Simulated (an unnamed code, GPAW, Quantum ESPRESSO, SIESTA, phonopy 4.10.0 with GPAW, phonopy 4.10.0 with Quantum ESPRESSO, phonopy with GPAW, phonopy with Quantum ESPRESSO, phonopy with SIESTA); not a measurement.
## Cs3SeI (Pm-3m): zone-centre modes from displaced atoms

Wanted: relaxed cell and Γ modes of Cs3SeI (Pm-3m), from more than one program.

Program: Quantum ESPRESSO 7.5. Level of theory: DFT PBE, scalar-relativistic, plane waves, JTH PAW pseudopotentials (first level). Results are calculated unless marked as measured.

Report form: the programs' logs are mostly left out.

The structure was built from a prototype and need not be the compound's stable phase.

## Step 1: The structure

The structure is cubic, space group Pm-3m (No. 221). Conventional cell: a = 6.935 Å, b = 6.935 Å, c = 6.935 Å, α = 90.00°, β = 90.00°, γ = 90.00°. Nearest to Se lie 6 Cs at 3.47 Å. Cs has 2 Se at 3.47 Å nearest. Farther neighbours and most contacts between anions are not listed.

## Step 2: A first look

A cheap run with smearing and empty bands tells whether the crystal has a gap, which sets the smearing width and the k meshes later on.

This step: DFT PBE, scalar-relativistic, plane waves, PAW; PAW set soft_1 (unnamed code).

The input, input.yaml:

```yaml
crystal:
  lattice:
    - [6.935, 0.0, 0.0]
    - [0.0, 6.935, 0.0]
    - [0.0, 0.0, 6.935]
  atoms:
    - { symbol: I, position: [0.0, 0.0, 0.0] }
    - { symbol: Se, position: [0.5, 0.5, 0.5] }
    - { symbol: Cs, position: [0.5, 0.5, 0.0] }
    - { symbol: Cs, position: [0.5, 0.0, 0.5] }
    - { symbol: Cs, position: [0.0, 0.5, 0.5] }
kpoints:
  mp_grid: { grid: [4, 4, 4] }
hamiltonian:
  xc: pbe
  pseudopotentials: { kind: paw, paw: { folder: soft_1 } }
scf:
  occupations: { method: gaussian, width: 0.1 }
output:
  forces: true
  stress: true
  eigenvalues: true
```

Command:

```
$ dft run input.yaml --threads 2 --pin off --max-ram 5120MiB --backend cpu --events-out ev --progress --plain --runs-dir out
```

It took 4.7 s on 2 threads of Arm Neoverse V1, shared host; peak memory 0.59 GiB.

Numbers from this step:

```
pressure          : -0.1114 GPa
gap on the k-mesh : 1.131 eV
volume per atom   : 66.71 Å³
```

A gap of 1.1 eV opens on this mesh, so the crystal is taken as an insulator; the start stands at -0.11 GPa.

## Step 3: Relaxing the cell, Quantum ESPRESSO PBE

A level has its own equilibrium cell, which is sought here; levels that aren't relaxed below take the first one's cell. Plane waves with JTH PAW potentials: the basis doesn't move with the atoms and converges with the cutoff.

This step: DFT PBE, scalar-relativistic, plane waves, JTH PAW pseudopotentials (Quantum ESPRESSO 7.5).

The input, relax.py:

```python
import os
import numpy as np
from ase.io import read, write
from ase.calculators.espresso import Espresso, EspressoProfile
from ase.constraints import FixSymmetry
from ase.optimize import BFGS
from ase.filters import FrechetCellFilter

def calculator(label):
    return Espresso(profile=EspressoProfile(command='mpirun -n 2 pw.x -nk 2', pseudo_dir=os.path.abspath('pseudo')), directory=label,
                    pseudopotentials={'I': 'I.upf', 'Se': 'Se.upf', 'Cs': 'Cs.upf'}, kpts=(4, 4, 4),
                    input_data=dict(ecutwfc=54.0, ecutrho=270.0, occupations='smearing', smearing='gaussian', degauss=0.002, conv_thr=1e-10,
                                    mixing_beta=0.7, electron_maxstep=200, tprnfor=True, tstress=True))

atoms = read('POSCAR')
atoms.set_constraint(FixSymmetry(atoms, symprec=1e-3))
atoms.calc = calculator('relax')
opt = BFGS(FrechetCellFilter(atoms), trajectory='relax.traj')
if not opt.run(fmax=0.002, steps=80):
    raise RuntimeError('relaxation not converged')
print('cell', atoms.cell.cellpar().round(4), 'volume per atom', round(atoms.get_volume() / len(atoms), 4))
```

The input, POSCAR:

```
I  Se Cs
 1.0000000000000000
     6.9349999999999996    0.0000000000000000    0.0000000000000000
     0.0000000000000000    6.9349999999999996    0.0000000000000000
     0.0000000000000000    0.0000000000000000    6.9349999999999996
 I   Se  Cs 
   1   1   3
Direct
  0.0000000000000000  0.0000000000000000  0.0000000000000000
  0.5000000000000000  0.5000000000000000  0.5000000000000000
  0.5000000000000000  0.5000000000000000  0.0000000000000000
  0.5000000000000000  0.0000000000000000  0.5000000000000000
  0.0000000000000000  0.5000000000000000  0.5000000000000000
```

Command:

```
$ python relax.py
```

Relaxation path:

```
step  energy less that of the first step (eV)  volume (Å³)
   1                                   0.0000       333.53
   2                                   0.0000       333.62
   3                                   0.0019       337.09
   4                                   0.0022       336.43
```

```
conventional cell, symmetrised  before  after  change
                         a (Å)   6.935  6.955  +0.3 %
                         b (Å)   6.935  6.955  +0.3 %
                         c (Å)   6.935  6.955  +0.3 %
              volume (Å³/atom)   66.71  67.29  +0.9 %
```

Final coordinates:

```
I Se Cs
1.0
     6.95501    0.00000    0.00000
     0.00000    6.95501    0.00000
     0.00000    0.00000    6.95501
I Se Cs
1 1 3
Direct
  0.00000 0.00000 0.00000
  0.50000 0.50000 0.50000
  0.50000 0.50000 0.00000
  0.50000 0.00000 0.50000
  0.00000 0.50000 0.50000
```

Numbers from this step:

* volume per atom: 67.29 Å³

The cutoff is raised for this step, since the stress converges more slowly than the forces and a low one would shrink the cell.

## Step 4: Forces on displaced atoms, Quantum ESPRESSO PBE (own cell)

At the zone centre all cells move alike, so single atoms of the unit cell are moved, by 0.01 Å along the few directions that symmetry leaves unlike.

The input, forces.py:

```python
import os
import numpy as np
from ase.io import read, write
from ase.calculators.espresso import Espresso, EspressoProfile
from glob import glob

def calculator(label):
    return Espresso(profile=EspressoProfile(command='mpirun -n 2 pw.x -nk 2', pseudo_dir=os.path.abspath('pseudo')), directory=label,
                    pseudopotentials={'I': 'I.upf', 'Se': 'Se.upf', 'Cs': 'Cs.upf'}, kpts=(4, 4, 4),
                    input_data=dict(ecutwfc=40.0, ecutrho=200.0, occupations='smearing', smearing='gaussian', degauss=0.002, conv_thr=1e-10,
                                    mixing_beta=0.7, electron_maxstep=200, tprnfor=True, tstress=False))

forces = []
for name in sorted(glob('POSCAR-*')):
    atoms = read(name, format='vasp')
    atoms.calc = calculator(name.replace('POSCAR', 'disp'))
    forces.append(atoms.get_forces())
    print(name, 'energy', round(atoms.get_potential_energy(), 6), 'eV  largest force', round(float(abs(forces[-1]).max()), 5), 'eV/A', flush=True)
np.save('forces.npy', np.array(forces))
```

The input, POSCAR:

```
I  Se Cs
 1.0000000000000000
     6.9550081999999973    0.0000000000000000    0.0000000000000000
     0.0000000000000000    6.9550081999999973    0.0000000000000000
     0.0000000000000000    0.0000000000000000    6.9550081999999973
 I   Se  Cs 
   1   1   3
Direct
  0.0000000000000000  0.0000000000000000  0.0000000000000000
  0.5000000000000000  0.5000000000000000  0.5000000000000000
  0.5000000000000000  0.5000000000000000  0.0000000000000000
  0.5000000000000000  0.0000000000000000  0.5000000000000000
  0.0000000000000000  0.5000000000000000  0.5000000000000000
```

The input, displace.py:

```python
import phonopy
from phonopy.interface.calculator import read_crystal_structure, write_supercells_with_displacements

cell, info = read_crystal_structure('POSCAR', interface_mode='vasp')
ph = phonopy.Phonopy(cell, supercell_matrix=[1, 1, 1], primitive_matrix='P')
ph.generate_displacements(distance=0.01)
write_supercells_with_displacements('vasp', ph.supercell, ph.supercells_with_displacements)
ph.save('phonopy_disp.yaml')
print(len(ph.supercells_with_displacements), 'displaced supercells of', len(ph.supercell), 'atoms')
```

Command:

```
$ python displace.py
$ python forces.py
```

The largest force components lie between 0.0021 and 0.018 eV/Å; forces this small want a tight SCF. The forces are taken at 40 Ry, well under the cutoff of the relaxation, so they carry a larger basis error.

## Step 5: From forces to phonons, Quantum ESPRESSO PBE (own cell)

Forces over shifts give the constants, symmetry fills in the rest, and the drift of the forces is removed so that the acoustic modes vanish at Γ.

The input, phonons.py:

```python
import numpy as np
import phonopy

ph = phonopy.load('phonopy_disp.yaml', produce_fc=False, is_nac=False)
f = np.load('forces.npy')
ph.forces = f - f.mean(axis=1, keepdims=True)
ph.produce_force_constants()
ph.symmetrize_force_constants()
ph.run_qpoints([[0, 0, 0]])
print('THz', np.round(ph.qpoints.frequencies[0], 3))
ph.set_irreps([0, 0, 0], degeneracy_tolerance=0.05)
ph.show_irreps()
```

Command:

```
$ python phonons.py
```

Worked out from the results:

- highest optical zone-centre mode (no LO-TO term): 101.3 cm⁻¹
- lowest optical zone-centre mode: -40.29 cm⁻¹

No LO-TO term; unit eigenvectors of the mass-weighted matrix. Modes at Γ, with each element's share of the kinetic energy (negative means imaginary):

```
mode  frequency (cm⁻¹)  symmetry  I %  Se %  Cs %
   1             -40.3       T2u    0     0   100
   2             -40.3       T2u    0     0   100
   3             -40.3       T2u    0     0   100
   4             -32.8       T1u   54     1    44
   5             -32.8       T1u   54     1    44
   6             -32.8       T1u   54     1    44
   7               0.0       T1u   21    13    66
   8               0.0       T1u   21    13    66
   9               0.0       T1u   21    13    66
  10              30.7       T1u   25    25    50
  11              30.7       T1u   25    25    50
  12              30.7       T1u   25    25    50
  13             101.3       T1u    0    60    40
  14             101.3       T1u    0    60    40
  15             101.3       T1u    0    60    40
```

Displacements in mode 2 (-40.3 cm⁻¹), the largest set to 1:
```
I1   0.00  0.00  0.00
Se2  0.00  0.00  0.00
Cs3  0.00  0.10  0.00
Cs4  0.00  0.00  1.00
Cs5  0.00 -0.10 -1.00
```

Displacements in mode 4 (-32.8 cm⁻¹), the largest set to 1:
```
I1   1.00  0.09 -0.62
Se2  0.20  0.02 -0.13
Cs3 -0.61 -0.06 -0.09
Cs4 -0.61  0.01  0.38
Cs5  0.15 -0.06  0.38
```

The lowest optical mode at Γ is imaginary, 40i cm⁻¹.

## Step 6: Relaxing the cell, GPAW PBE

A level has its own equilibrium cell, which is sought here; levels that aren't relaxed below take the first one's cell. Plane waves don't move with the atoms and converge with the cutoff; the PAW setups add fixed atomic parts.

This step: DFT PBE, scalar-relativistic, plane waves, GPAW PAW setups (GPAW 26.7.0).

The input, relax.py:

```python
import os
import numpy as np
from ase.io import read, write
from gpaw import GPAW, PW, FermiDirac
from ase.constraints import FixSymmetry
from ase.optimize import BFGS
from ase.filters import FrechetCellFilter

def calculator(label):
    return GPAW(mode=PW(650), xc='PBE', kpts={'size': (4, 4, 4), 'gamma': True}, occupations=FermiDirac(0.01),
                convergence={'forces': 1e-4, 'density': 1e-7}, maxiter=200, txt=label + '.txt')

atoms = read('POSCAR')
atoms.set_constraint(FixSymmetry(atoms, symprec=1e-3))
atoms.calc = calculator('relax')
opt = BFGS(FrechetCellFilter(atoms), trajectory='relax.traj')
if not opt.run(fmax=0.002, steps=80):
    raise RuntimeError('relaxation not converged')
print('cell', atoms.cell.cellpar().round(4), 'volume per atom', round(atoms.get_volume() / len(atoms), 4))
```

POSCAR is that of step 4.

Command:

```
$ mpirun -n 2 gpaw python relax.py
```

The steps of the relaxation:

| step | energy less that of the first step (eV) | volume (Å³) |
| --- | --- | --- |
| 1 | 0.0000 | 336.43 |
| 2 | -0.0002 | 336.25 |
| 3 | -0.0027 | 329.84 |

```
conventional cell, symmetrised  before  after  change
                         a (Å)   6.955  6.909  -0.7 %
                         b (Å)   6.955  6.909  -0.7 %
                         c (Å)   6.955  6.909  -0.7 %
              volume (Å³/atom)   67.29  65.97  -2.0 %
```

Final coordinates:

```xyz
5
Lattice="6.9093 0.0000 0.0000 0.0000 6.9093 0.0000 0.0000 0.0000 6.9093" Properties=species:S:1:pos:R:3 pbc="T T T"
I     0.0000    0.0000    0.0000
Se    3.4547    3.4547    3.4547
Cs    3.4547    3.4547    0.0000
Cs    3.4547    0.0000    3.4547
Cs    0.0000    3.4547    3.4547
```

Numbers from this step:

```yaml
volume_per_atom: 65.97 Å³
```

Its volume is 2.0 % below that of the first level. The cutoff is raised for this step, since the stress converges more slowly than the forces and a low one would shrink the cell.

## Step 7: Displaced cells, GPAW PBE (own cell)

The input, forces.py:

```python
import os
import numpy as np
from ase.io import read, write
from gpaw import GPAW, PW, FermiDirac
from glob import glob
from ase.parallel import parprint, world

def calculator(label):
    return GPAW(mode=PW(600), xc='PBE', kpts={'size': (4, 4, 4), 'gamma': True}, occupations=FermiDirac(0.01),
                convergence={'forces': 1e-4, 'density': 1e-7}, maxiter=200, txt=label + '.txt')

forces = []
for name in sorted(glob('POSCAR-*')):
    atoms = read(name, format='vasp')
    atoms.calc = calculator(name.replace('POSCAR', 'disp'))
    forces.append(atoms.get_forces())
    parprint(name, 'energy', round(atoms.get_potential_energy(), 6), 'eV  largest force', round(float(abs(forces[-1]).max()), 5), 'eV/A', flush=True)
if world.rank == 0:
    np.save('forces.npy', np.array(forces))
```

The input, POSCAR:

```
I  Se Cs
 1.0000000000000000
     6.9093073000000000    0.0000000000000000    0.0000000000000000
     0.0000000000000000    6.9093073000000000    0.0000000000000000
     0.0000000000000000    0.0000000000000000    6.9093073000000000
 I   Se  Cs 
   1   1   3
Direct
  0.0000000000000000  0.0000000000000000  0.0000000000000000
  0.5000000000000000  0.5000000000000000  0.5000000000000000
  0.5000000000000000  0.5000000000000000  0.0000000000000000
  0.5000000000000000  0.0000000000000000  0.5000000000000000
  0.0000000000000000  0.5000000000000000  0.5000000000000000
```

displace.py is that of step 4.

Command:

```
$ python displace.py
$ mpirun -n 2 gpaw python forces.py
```

Worked out from the results:

- net force left over, by displaced cell: 0, 1.00e-5, 0 eV/Å

The largest force components lie between 0.0021 and 0.019 eV/Å; forces this small want a tight SCF.

## Step 8: From forces to phonons, GPAW PBE (own cell)

phonons.py is that of step 5.

Command:

```
$ python phonons.py
```

Numbers from this step:

```
highest optical zone-centre mode (no LO-TO term) : 104.6 cm⁻¹
lowest optical zone-centre mode                  : -28.06 cm⁻¹
```

No LO-TO term; unit eigenvectors of the mass-weighted matrix. Modes at Γ, with each element's share of the kinetic energy (negative means imaginary):

| mode | frequency (cm⁻¹) | symmetry | I % | Se % | Cs % |
| --- | --- | --- | --- | --- | --- |
| 1 | -28.1 | T1u | 61 | 1 | 38 |
| 2 | -28.1 | T1u | 61 | 1 | 38 |
| 3 | -28.1 | T1u | 61 | 1 | 38 |
| 4 | -18.1 | T2u | 0 | 0 | 100 |
| 5 | -18.1 | T2u | 0 | 0 | 100 |
| 6 | -18.1 | T2u | 0 | 0 | 100 |
| 7 | 0.0 | T1u | 21 | 13 | 66 |
| 8 | 0.0 | T1u | 21 | 13 | 66 |
| 9 | 0.0 | T1u | 21 | 13 | 66 |
| 10 | 37.4 | T1u | 18 | 31 | 51 |
| 11 | 37.4 | T1u | 18 | 31 | 51 |
| 12 | 37.4 | T1u | 18 | 31 | 51 |
| 13 | 104.6 | T1u | 0 | 55 | 45 |
| 14 | 104.6 | T1u | 0 | 55 | 45 |
| 15 | 104.6 | T1u | 0 | 55 | 45 |

Displacements in mode 2 (-28.1 cm⁻¹), the largest set to 1:
```
I1   0.20  0.23  1.00
Se2  0.03  0.04  0.16
Cs3 -0.11 -0.12  0.04
Cs4 -0.11  0.01 -0.55
Cs5  0.01 -0.12 -0.55
```

Displacements in mode 15 (104.6 cm⁻¹), the largest set to 1:
```
I1   0.00  0.00 -0.01
Se2  0.00  0.01  1.00
Cs3  0.00  0.00 -0.69
Cs4  0.00 -0.01  0.05
Cs5  0.00  0.00  0.05
```

The highest optical mode goes from 101 cm⁻¹ in the first level to 105 cm⁻¹, in a cell 2.0 % smaller, which alone would push it that way.

## Step 9: The two compared: Quantum ESPRESSO PBE JTH PAW 40 (own cell) and GPAW PBE 600 (own cell)

Both runs label their modes, so like is set beside like.

Numbers from this step:

- root-mean-square difference: 11.97 cm⁻¹
- largest difference: 22.24 cm⁻¹

Optical modes, paired by symmetry label. Frequencies side by side, by row:

```
q (reciprocal lattice)  mode  Quantum ESPRESSO PBE JTH PAW 40 (own cell) (cm⁻¹)  GPAW PBE 600 (own cell) (cm⁻¹)
                 0 0 0     1                                             -40.29                          -18.05
                 0 0 0     2                                             -40.29                          -18.05
                 0 0 0     3                                             -40.29                          -18.05
                 0 0 0     4                                             -32.84                          -28.06
                 0 0 0     5                                             -32.84                          -28.06
                 0 0 0     6                                             -32.84                          -28.06
                 0 0 0    10                                               30.7                           37.39
                 0 0 0    11                                               30.7                           37.39
                 0 0 0    12                                               30.7                           37.39
                 0 0 0    13                                              101.3                           104.6
                 0 0 0    14                                              101.3                           104.6
                 0 0 0    15                                              101.3                           104.6
```

The largest difference on the solved modes is 22.2 cm⁻¹, 22 % of the first level's highest frequency, on a mode that goes from 40i to 18i cm⁻¹.

(Part 1 of 2 ends here.)

[Host names and launcher messages were left out of these logs when they were recorded.]

[Logs are printed without paths, hosts, clocks, repeated set-up lines and the standing remarks that a program may print on its own settings, such as how far it seeks lower states.]

[Hosts, paths, dates, database ids (printed as entryN), source tags and the programs' standing remarks are cut or masked in the printed files.]
